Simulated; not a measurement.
**Br on Ru(0001): change of the work function**

Aim: the work function of Ru(0001) at several coverages of Br (fcc site), and the dipole that each adsorbate carries.

Program: an electronic-structure code. Level of theory: plane-wave DFT, PBE, built-in PAW. Results are calculated unless marked as measured.

## (1) The structure

The cell holds 4 atoms: 4 Ru. Cell: a = 2.700 Å, b = 2.700 Å, c = 24.415 Å, α = 90.0°, β = 90.0°, γ = 60.0°. Vacuum lies along c.

## (2) The clean slab

The bare slab comes first, as the zero from which every change is counted. The two lowest layers are held at bulk places and the upper ones relax. The dipole correction removes the false field that a one-sided slab makes across the periodic vacuum, so each face gets a flat vacuum level of its own.

input.yaml

```yaml
crystal:
  lattice:
    - [2.7, 0.0, 0.0]
    - [1.35, 2.3382685902, 0.0]
    - [0.0, 0.0, 24.4152]
  atoms:
    - { symbol: Ru, position: [0.6666666667, 0.6666666667, 0.3686228251] }
    - { symbol: Ru, position: [0.0, 0.0, 0.4562076084] }
    - { symbol: Ru, position: [0.6666666667, 0.6666666667, 0.5437923916] }
    - { symbol: Ru, position: [0.0, 0.0, 0.6313771749] }
kpoints:
  mp_grid: { grid: [12, 12, 1] }
hamiltonian:
  xc: pbe
scf:
  occupations: { method: fermi_dirac, width: 0.1 }
  convergence: { dr2_threshold: 1.0e-08 }
efield:
  axis: 3
  dipole_correction: true
  ramp_position: 0.97
  ramp_width: 0.06
relax:
  f_tol: 0.02
  max_steps: 60
  constraints: [{ sites: [0, 1] }]
output:
  write_potential: true
  write_density: true
  volumetric_format: npy
```

On the command line:

```bash
dft run input.yaml --threads 4 --pin off --max-ram 16384MiB --backend cpu --events-out ev --progress --plain --runs-dir out
```

Numbers of over 12 decimals in the logs are rounded to 6 here.

The program printed:

```text
Engine: dft, aarch64-unknown-linux-gnu
Pseudopotentials: kind: paw
Pseudopotential: Ru, paw, valence charge 16, recommended cutoff 420 eV (normal), Ru.paw
Functional definition: PBE
  parameter kappa = 0.804
  parameter beta = 0.066725
  exchange = pbe_x(kappa = kappa, mu = beta*pi^2/3)
  correlation = pbe_c(beta = beta)
Crystal: 4 atoms, lattice volume = 154.141 Å³
Basis set: ecut = 420 eV, 3063 PW (Γ), exchange–correlation on 40×40×360 points (8 copies of the dense FFT grid, shifted against one another)
Bands: 39, of which v1, the nominal top of the filled ones, is band 32 counted from 1 (31 counted from 0)
Symmetry: 6 space group operations
k-points: 19 of 144 (time reversal used)
Non-local potential: Ru, projectors of the file, l = 0: 3, l = 1: 2, l = 2: 2, l = 3: 1
PAW form: soft (Blöchl's): semilocal exchange-correlation on the pseudo side does not see the compensation charge
PAW one-centre angular grid: Ru, 590 points (default); XC on 64 Gauss nodes
Initial density: superposition of atomic densities (neutral atoms: chi_scale 0, normalization atom), corrected by the library's trained network
Initial wavefunctions: pseudopotential atomic-orbital guess
Functional: x = pbe(κ = 0.804, μ = 0.219515), c = pbe(β = 0.066725)
SCF iter   1: F=—  HF=-23512.726011 eV  |F-HF|=—  |Δ(HF+E_count)|=         —  Δρ=8.02e-3  dr2=4.20e-1  ethr=1.77e-3  p=0.000 e·Å  D=2.55e-14 V/Å  ΔV_dip=-0.00 eV  dr2_dipole=4.18e-8  V_vac-E_F(+/−)=4.75/4.75 eV  ⟨swp⟩=7.4  Hψ=3258  notcnv=0
efield: sawtooth ramp at fractional position 0.9700 (set: `efield.ramp_position`, or a place that a band, a saddle search or an elastic batch's reference lends), width 0.0600; the density the first Hamiltonian is built on has a dipole p = 0.000 e·Å; the dipole correction subtracts the counter field D = 2.55e-14 V/Å, which shifts the + side's vacuum level by -0.00 eV against the − side's; the planar-averaged density in the ramp window peaks in size at 5.1e-6 e/Å³
preconditioner: auto → LDOS  [metal: Δε(μ)=0.040 eV  Ē_g=4.722 eV  σ=0.100 eV  W_gap=0.10  n_scr=18 (ndim 8)  ℏωp=16.9 eV  f_vac=0.584  D(μ)=4.50/eV (n_scr^D=16)  β→1.0]
SCF iter   2: F=—  HF=-23512.720745 eV  |F-HF|=—  |Δ(HF+E_count)|=   5.27e-3  Δρ=3.31e-3  dr2=3.80e-2  ethr=6.57e-4  p=-0.000 e·Å  D=-1.91e-5 V/Å  ΔV_dip=0.00 eV  dr2_dipole=4.73e-7  V_vac-E_F(+/−)=5.00/5.00 eV  ⟨swp⟩=1.5  Hψ=919  notcnv=0
SCF iter   3: F=—  HF=-23512.717886 eV  |F-HF|=—  |Δ(HF+E_count)|=   2.86e-3  Δρ=6.79e-4  dr2=8.55e-4  ethr=5.94e-5  p=-0.000 e·Å  D=-7.45e-6 V/Å  ΔV_dip=0.00 eV  dr2_dipole=3.12e-7  V_vac-E_F(+/−)=5.05/5.05 eV  ⟨swp⟩=2.0  Hψ=932  notcnv=0
SCF iter   4: F=—  HF=-23512.717814 eV  |F-HF|=—  |Δ(HF+E_count)|=   7.16e-5  Δρ=1.58e-4  dr2=1.09e-4  ethr=1.34e-6  p=-0.000 e·Å  D=-6.72e-6 V/Å  ΔV_dip=0.00 eV  dr2_dipole=3.71e-8  V_vac-E_F(+/−)=5.07/5.07 eV  ⟨swp⟩=2.1  Hψ=1171  notcnv=0
SCF iter   5: F=—  HF=-23512.717807 eV  |F-HF|=—  |Δ(HF+E_count)|=   7.22e-6  Δρ=5.25e-5  dr2=8.28e-6  ethr=1.71e-7  p=0.000 e·Å  D=1.09e-6 V/Å  ΔV_dip=-0.00 eV  dr2_dipole=6.52e-10  V_vac-E_F(+/−)=5.08/5.08 eV  ⟨swp⟩=2.2  Hψ=1114  notcnv=0
SCF iter   6: F=—  HF=-23512.717808 eV  |F-HF|=—  |Δ(HF+E_count)|=   7.84e-7  Δρ=2.85e-5  dr2=1.76e-6  ethr=1.29e-8  p=-0.000 e·Å  D=-2.98e-6 V/Å  ΔV_dip=0.00 eV  dr2_dipole=1.16e-11  V_vac-E_F(+/−)=5.09/5.09 eV  ⟨swp⟩=3.0  Hψ=1433  notcnv=0
SCF iter   7: F=—  HF=-23512.717807 eV  |F-HF|=—  |Δ(HF+E_count)|=   1.27e-7  Δρ=8.99e-6  dr2=2.28e-7  ethr=2.75e-9  p=0.000 e·Å  D=5.84e-8 V/Å  ΔV_dip=-0.00 eV  dr2_dipole=4.45e-11  V_vac-E_F(+/−)=5.09/5.09 eV  ⟨swp⟩=2.5  Hψ=1217  notcnv=0
SCF iter   8: F=—  HF=-23512.717808 eV  |F-HF|=—  |Δ(HF+E_count)|=   1.93e-7  Δρ=3.54e-6  dr2=2.81e-8  ethr=3.56e-10  p=-0.000 e·Å  D=-1.02e-7 V/Å  ΔV_dip=0.00 eV  dr2_dipole=1.70e-14  V_vac-E_F(+/−)=5.09/5.09 eV  ⟨swp⟩=2.8  Hψ=1346  notcnv=0
SCF iter   9: F=-23512.717808 eV  HF=-23512.717808 eV  |F-HF|=1.65e-9  |Δ(HF+E_count)|=   2.22e-8  Δρ=1.12e-6  dr2=1.93e-9  ethr=1.56e-11  p=-0.000 e·Å  D=-1.49e-7 V/Å  ΔV_dip=0.00 eV  dr2_dipole=2.06e-13  V_vac-E_F(+/−)=5.09/5.09 eV  ⟨swp⟩=10.6  Hψ=5507  notcnv=0
SCF 1 converged in 9 iterations: F = -23512.717808 eV  dr2 = 1.93e-9
  greatest PAW one-centre occupation: 0.998 electrons in one spin orbital (limit 2), on the Ru atom at site 3 (counted from 0), in its partial waves of l = 0
relax step   1: F+E_penalty+E_count = -23512.71780769 eV  Δ(F+E_penalty+E_count) = +0.000e0 eV  max|allowed force component| = 5.365e-1 eV/Å  Δτ_max = 0.0000 Å  (9 SCF iters, accepted)
Initial density: handed on by an earlier stage of this run
Initial wavefunctions: those handed on with the density
iter 1 solved again at ethr=2.79e-4 eV; its pass at ethr=3.10e-3 eV (dr2=1.79e-1 eV) is discarded
SCF iter   1: F=—  HF=-23512.732681 eV  |F-HF|=—  |Δ(HF+E_count)|=         —  Δρ=4.18e-3  dr2=1.61e-1  ethr=2.79e-4  p=-0.000 e·Å  D=-3.92e-8 V/Å  ΔV_dip=0.00 eV  dr2_dipole=5.05e-2  V_vac-E_F(+/−)=5.08/5.08 eV  ⟨swp⟩=1.4  Hψ=2246  notcnv=0
efield: sawtooth ramp at fractional position 0.9700 (set: `efield.ramp_position`, or a place that a band, a saddle search or an elastic batch's reference lends), width 0.0600; the density the first Hamiltonian is built on has a dipole p = -0.000 e·Å; the dipole correction subtracts the counter field D = -3.92e-8 V/Å, which shifts the + side's vacuum level by +0.00 eV against the − side's; the planar-averaged density in the ramp window peaks in size at 1.2e-6 e/Å³
preconditioner: auto → LDOS  [metal: Δε(μ)=0.011 eV  Ē_g=4.777 eV  σ=0.100 eV  W_gap=0.03  n_scr=18 (ndim 8)  ℏωp=16.9 eV  f_vac=0.589  D(μ)=4.80/eV (n_scr^D=18)  β→1.0]
SCF iter   2: F=—  HF=-23512.729634 eV  |F-HF|=—  |Δ(HF+E_count)|=   3.05e-3  Δρ=1.47e-3  dr2=8.73e-3  ethr=2.51e-4  p=0.001 e·Å  D=1.54e-3 V/Å  ΔV_dip=-0.04 eV  dr2_dipole=1.08e-3  V_vac-E_F(+/−)=5.04/5.07 eV  ⟨swp⟩=1.8  Hψ=865  notcnv=0
SCF iter   3: F=—  HF=-23512.729688 eV  |F-HF|=—  |Δ(HF+E_count)|=   5.40e-5  Δρ=1.46e-3  dr2=8.06e-3  ethr=1.36e-5  p=0.002 e·Å  D=1.78e-3 V/Å  ΔV_dip=-0.04 eV  dr2_dipole=1.74e-4  V_vac-E_F(+/−)=5.04/5.08 eV  ⟨swp⟩=2.9  Hψ=1565  notcnv=0
SCF iter   4: F=—  HF=-23512.727755 eV  |F-HF|=—  |Δ(HF+E_count)|=   1.93e-3  Δρ=1.69e-4  dr2=7.46e-5  ethr=1.26e-5  p=0.001 e·Å  D=1.75e-3 V/Å  ΔV_dip=-0.04 eV  dr2_dipole=2.30e-6  V_vac-E_F(+/−)=5.03/5.07 eV  ⟨swp⟩=2.4  Hψ=1137  notcnv=0
SCF iter   5: F=—  HF=-23512.727757 eV  |F-HF|=—  |Δ(HF+E_count)|=   2.03e-6  Δρ=6.38e-5  dr2=1.06e-5  ethr=1.17e-7  p=0.001 e·Å  D=1.73e-3 V/Å  ΔV_dip=-0.04 eV  dr2_dipole=2.00e-7  V_vac-E_F(+/−)=5.03/5.07 eV  ⟨swp⟩=3.2  Hψ=1576  notcnv=0
SCF iter   6: F=—  HF=-23512.727763 eV  |F-HF|=—  |Δ(HF+E_count)|=   5.90e-6  Δρ=2.64e-5  dr2=1.28e-6  ethr=1.66e-8  p=0.001 e·Å  D=1.75e-3 V/Å  ΔV_dip=-0.04 eV  dr2_dipole=6.23e-9  V_vac-E_F(+/−)=5.03/5.07 eV  ⟨swp⟩=2.3  Hψ=1096  notcnv=0
SCF iter   7: F=—  HF=-23512.727764 eV  |F-HF|=—  |Δ(HF+E_count)|=   6.93e-7  Δρ=6.73e-6  dr2=1.28e-7  ethr=2.01e-9  p=0.002 e·Å  D=1.77e-3 V/Å  ΔV_dip=-0.04 eV  dr2_dipole=1.80e-8  V_vac-E_F(+/−)=5.03/5.07 eV  ⟨swp⟩=3.2  Hψ=1481  notcnv=0
SCF iter   8: F=—  HF=-23512.727764 eV  |F-HF|=—  |Δ(HF+E_count)|=   1.54e-7  Δρ=2.57e-6  dr2=1.73e-8  ethr=2.01e-10  p=0.002 e·Å  D=1.76e-3 V/Å  ΔV_dip=-0.04 eV  dr2_dipole=5.74e-11  V_vac-E_F(+/−)=5.03/5.07 eV  ⟨swp⟩=2.6  Hψ=1265  notcnv=0
SCF iter   9: F=-23512.727764 eV  HF=-23512.727764 eV  |F-HF|=1.10e-8  |Δ(HF+E_count)|=   8.54e-8  Δρ=8.42e-7  dr2=1.45e-9  ethr=1.56e-11  p=0.002 e·Å  D=1.77e-3 V/Å  ΔV_dip=-0.04 eV  dr2_dipole=8.76e-11  V_vac-E_F(+/−)=5.03/5.07 eV  ⟨swp⟩=10.9  Hψ=5451  notcnv=0
SCF 2 converged in 9 iterations: F = -23512.727764 eV  dr2 = 1.45e-9
relax step   2: F+E_penalty+E_count = -23512.72776402 eV  Δ(F+E_penalty+E_count) = -9.956e-3 eV  max|allowed force component| = 2.640e-1 eV/Å  Δτ_max = 0.0631 Å  (9 SCF iters, accepted)
SCF iter   1: F=—  HF=-23512.732127 eV  |F-HF|=—  |Δ(HF+E_count)|=         —  Δρ=2.15e-3  dr2=4.13e-2  ethr=5.39e-4  p=0.002 e·Å  D=1.77e-3 V/Å  ΔV_dip=-0.04 eV  dr2_dipole=1.13e-2  V_vac-E_F(+/−)=5.03/5.08 eV  ⟨swp⟩=2.5  Hψ=1222  notcnv=0
efield: sawtooth ramp at fractional position 0.9700 (set: `efield.ramp_position`, or a place that a band, a saddle search or an elastic batch's reference lends), width 0.0600; the density the first Hamiltonian is built on has a dipole p = 0.002 e·Å; the dipole correction subtracts the counter field D = 1.77e-3 V/Å, which shifts the + side's vacuum level by -0.04 eV against the − side's; the planar-averaged density in the ramp window peaks in size at 1.5e-6 e/Å³
preconditioner: auto → LDOS  [metal: Δε(μ)=0.014 eV  Ē_g=4.748 eV  σ=0.100 eV  W_gap=0.03  n_scr=18 (ndim 8)  ℏωp=16.9 eV  f_vac=0.586  D(μ)=4.73/eV (n_scr^D=18)  β→1.0]
SCF iter   2: F=—  HF=-23512.731430 eV  |F-HF|=—  |Δ(HF+E_count)|=   6.97e-4  Δρ=7.28e-4  dr2=2.45e-3  ethr=6.45e-5  p=0.001 e·Å  D=1.56e-3 V/Å  ΔV_dip=-0.04 eV  dr2_dipole=5.81e-4  V_vac-E_F(+/−)=5.04/5.08 eV  ⟨swp⟩=1.3  Hψ=911  notcnv=0
SCF iter   3: F=—  HF=-23512.731343 eV  |F-HF|=—  |Δ(HF+E_count)|=   8.72e-5  Δρ=6.75e-4  dr2=1.60e-3  ethr=3.83e-6  p=0.001 e·Å  D=1.09e-3 V/Å  ΔV_dip=-0.03 eV  dr2_dipole=1.21e-4  V_vac-E_F(+/−)=5.05/5.07 eV  ⟨swp⟩=3.1  Hψ=1548  notcnv=0
SCF iter   4: F=—  HF=-23512.731020 eV  |F-HF|=—  |Δ(HF+E_count)|=   3.23e-4  Δρ=9.48e-5  dr2=2.67e-5  ethr=2.50e-6  p=0.001 e·Å  D=1.20e-3 V/Å  ΔV_dip=-0.03 eV  dr2_dipole=7.96e-8  V_vac-E_F(+/−)=5.05/5.07 eV  ⟨swp⟩=2.0  Hψ=1076  notcnv=0
SCF iter   5: F=—  HF=-23512.731020 eV  |F-HF|=—  |Δ(HF+E_count)|=   6.03e-7  Δρ=2.91e-5  dr2=1.95e-6  ethr=4.17e-8  p=0.001 e·Å  D=1.21e-3 V/Å  ΔV_dip=-0.03 eV  dr2_dipole=2.55e-7  V_vac-E_F(+/−)=5.04/5.07 eV  ⟨swp⟩=3.1  Hψ=1467  notcnv=0
SCF iter   6: F=—  HF=-23512.731025 eV  |F-HF|=—  |Δ(HF+E_count)|=   4.88e-6  Δρ=1.06e-5  dr2=2.20e-7  ethr=3.05e-9  p=0.001 e·Å  D=1.21e-3 V/Å  ΔV_dip=-0.03 eV  dr2_dipole=2.08e-9  V_vac-E_F(+/−)=5.05/5.07 eV  ⟨swp⟩=2.2  Hψ=1072  notcnv=0
SCF iter   7: F=—  HF=-23512.731026 eV  |F-HF|=—  |Δ(HF+E_count)|=   3.04e-7  Δρ=3.59e-6  dr2=4.54e-8  ethr=3.44e-10  p=0.001 e·Å  D=1.20e-3 V/Å  ΔV_dip=-0.03 eV  dr2_dipole=5.43e-9  V_vac-E_F(+/−)=5.05/5.07 eV  ⟨swp⟩=2.9  Hψ=1360  notcnv=0
SCF iter   8: F=-23512.731026 eV  HF=-23512.731026 eV  |F-HF|=2.10e-8  |Δ(HF+E_count)|=   4.07e-8  Δρ=1.12e-6  dr2=4.97e-9  ethr=1.56e-11  p=0.001 e·Å  D=1.20e-3 V/Å  ΔV_dip=-0.03 eV  dr2_dipole=1.47e-10  V_vac-E_F(+/−)=5.05/5.08 eV  ⟨swp⟩=10.9  Hψ=5658  notcnv=0
SCF 3 converged in 8 iterations: F = -23512.731026 eV  dr2 = 4.97e-9
relax step   3: F+E_penalty+E_count = -23512.73102571 eV  Δ(F+E_penalty+E_count) = -3.262e-3 eV  max|allowed force component| = 1.726e-2 eV/Å  Δτ_max = 0.0292 Å  (8 SCF iters, accepted)
NSCF: frozen V_eff on 19 k-points
the band table was solved once a step of the walk had ended and its energy, with any forces and stress, was formed, with the checks that follow a solve (3207 applications of the Hamiltonian). They found nothing against the state; the energy, forces and stress were not computed again (output.eigenvalues in the input reference)
WARN: The input density's exchange-correlation potential varies sharply where the density is thin. Do not read a vacuum level from v_tot or v_xc, or from such a field of the output density. On a cell that repeats whose density bears no net charge and no dipole along the vacuum's axis use v_es (v_loc + v_h of the components); under efield.dipole_correction with no amplitude use v_es + v_field, which holds any external [...]
SCF converged after 8 iterations
Free energy (F): -23512.731026 eV
Harris-Foulkes:  -23512.731026 eV  (|F-HF|=2.10e-8)
Internal energy: -23512.573717 eV  (E = F + TS)
E sigma→0 (E₀):  -23512.652371 eV
Entropy (-TS):   -0.157309 eV (-39.327 meV/atom)
Fermi energy:    5.070094 eV
Dipole field:    D = 0.001218 V/Å  (p = 0.001038 e·Å, saw-weighted, corrected)
Work function:   Φ+ = 5.0457 eV   Φ− = 5.0754 eV
Levels:          The Fermi level and band energies are counted from a zero that moves with the ramp; work functions are not
--- Per-component energies (eV) ---
  E_band       = -1382.396250
  E_kinetic    = 2053.424202
  E_local      = -108450.119539  (includes V_loc(G=0)·N_el)
  E_nonlocal   = 1374.134429
  E_hartree    = 52740.331170
  E_xc         = -759.224491
  E_vxc        = -952.769082  (∫ρ·V_xc dr)
  E_paw        = -13843.557206  (= ΣΔE_a)
  E_vpaw       = -887.740778  (= ΣTr[D̂ρ^β])
  E_aug_tail   = -0.000773  (compensation charges beyond the density's cutoff)
  E_efield     = 0.000001  (sawtooth field / dipole correction)
  E_vefield    = 0.000284  (∫n·V_field dr)
  E_ewald      = 43372.438490
  E_smearing   = -0.157309  (= −TS)
  E_closure    = -0.000000  (closes the sum)
  Σ components = -23512.731026   (vs F -23512.731026, Δ=0.00e0)
--- Forces (eV/Å), atoms counted from 1 ---
  atom   1  Ru     0.00000000    -0.00000000     0.47191100
  atom   2  Ru    -0.00000000     0.00000000    -0.45864794
  atom   3  Ru    -0.00000000    -0.00000000    -0.01725956
  atom   4  Ru    -0.00000000    -0.00000000     0.00398370
  max |Σ_I F_I| component: 1.28e-5 eV/Å
--- Band table (eV; the first three rows and the last of 19) ---
  k-point 0: bands = [... 28 lower, 3.1032, 3.1032, 3.3035, 4.2564, 4.2564, 5.1708, 5.2356, 5.2356, ... 3 higher]
  k-point 1: bands = [... 28 lower, 3.1352, 3.2707, 3.3655, 4.0857, 4.2001, 4.6895, 4.9614, 5.1771, ... 3 higher]
  k-point 2: bands = [... 28 lower, 3.2004, 3.4733, 3.6256, 3.7607, 4.0789, 4.3168, 4.8058, 5.0858, ... 3 higher]
  k-point 18: bands = [... 28 lower, 3.0217, 3.8651, 4.4540, 5.7029, 5.7380, 5.7613, 6.1990, 6.2368, ... 3 higher]
--- Relaxed structure (3 steps of the walk, 3 accepted, 0 SCFs on fresh bases) ---
  F+E_penalty+E_count = -23512.73102571 eV   max|allowed force component| = 1.726e-2 eV/Å
  atoms:
    - { symbol: Ru, position: [0.666667, 0.666667, 0.3686228251] }
    - { symbol: Ru, position: [0.0, 0.0, 0.456208] }
    - { symbol: Ru, position: [0.666667, 0.666667, 0.544587] }
    - { symbol: Ru, position: [-1.39364845673726e-18, 0, 0.629989] }
```

Elapsed: 9 s, on 4 threads of Arm Neoverse V1, shared host; peak memory 0.46 GiB; 35 s of CPU time.

The steps of the relaxation:

```tsv
step	energy less that of the first step (eV)	largest force component (eV/Å)
1	0.0000	0.5365
2	-0.0100	0.2640
3	-0.0132	0.0173
```

The run keeps the 6 symmetry operations that it works with, so distortions that break them were not tested.

The atoms that moved most (Å):

```tsv
atom	dx	dy	dz	length
Ru4	0.000	0.000	-0.034	0.034
Ru3	0.000	0.000	0.019	0.019
```

This step gave:

```yaml
energy_at_zero_smearing: -23512.6524 eV
work_function_upper_face: 5.046 eV
work_function_lower_face: 5.075 eV
dipole_along_the_normal: 0.001038 e·Å
step_between_the_vacuum_levels: -0.02975 eV
```

Running mean over 2.138 Å of the planar mean; the ramp of the sawtooth is left out. Table of electron's electrostatic potential energy less the Fermi level by z:

z (Å), electron's electrostatic potential energy less the Fermi level (eV) and a bar from the least value:
```
        3        5.1 ##############################
        4        5.1 ##############################
        5        5.1 ##############################
        6        5.0 ##############################
        7        3.9 ############################
        8       -6.3 #############
        9      -14.2 ##
       10      -14.6 #
       11      -14.8 #
       12      -14.6 #
       13      -14.9 #
       14      -15.4 
       15      -14.8 #
       16      -11.4 ######
       17        1.8 #########################
       18        4.8 ##############################
       19        5.0 ##############################
       20        5.0 ##############################
       21        5.0 ##############################
```

The relaxation took 3 steps and lowered the energy by 0.013 eV; the largest force on the free atoms ends at 0.017 eV/Å.

The work function of the upper face is 5.05 eV.

(Part 1 of 4 ends here.)

[Logs are printed without paths, hosts, clocks, repeated set-up lines and the standing remarks that a program may print on its own settings, such as how far it seeks lower states.]

[Hosts, paths, dates, database ids (printed as entryN), source tags and the programs' standing remarks are cut or masked in the printed files.]

[Maps of the electrostatic potential energy from the program leave out the sawtooth potential of an applied field or a dipole correction, so their vacuum need not be flat; planar profiles and work functions include it.]
